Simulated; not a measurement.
# Calculated records

## Fe wire along [110], 17 atoms a period: bands along the axis

The cell holds 17 atoms: 17 Fe. Cell: a = 12.460 Å, b = 14.804 Å, c = 3.777 Å, α = 90.0°, β = 90.0°, γ = 90.0°. Vacuum lies along a and b. The structure's axis is c.

| Property | Result |
| --- | --- |
| method | DFT PBE, plane waves, PAW; relaxation of a wire's period; PAW set soft_1 (and 1 further level or step) |
| program | unnamed code |
| settings of one run | cutoff 420 eV, 1×1×20 k-mesh, Fermi-Dirac occupations, smearing width 0.05 eV, collinear spin, PAW set soft 1, starting moments on Fe, summing to 40.8 μB |
| cost | 2 runs, 15 min in all on 4 threads of Intel Xeon Platinum 8259CL at 2.50GHz (Skylake/Cascade Lake), shared host (the runs of this entry) |
| notes | The run is spin-polarised, with a total moment of 45.85 μB a cell (absolute 47.53). Values taken over the cell’s volume include its vacuum. No search over magnetic orders was made; another may lie lower. |
| cell length, PBE | 3.777 Å |
| absolute moment, PBE | 47.5 μB |
| ballistic conductance by band crossings, a lower bound, PBE | 6 G₀ |

Under PBE the cell's length is 3.78 Å, the absolute moment is 47.52 μB a cell, and the bands cross the Fermi level 12 times between Γ and Z, which gives a perfect wire at least 6 G₀ (opposite crossings within one step of the path cancel in such a count). In the perfect wire the moments were started parallel, and no opposed start was run.

[Hosts, paths, dates, database ids (printed as entryN), source tags and the programs' standing remarks are cut or masked in the printed files.]
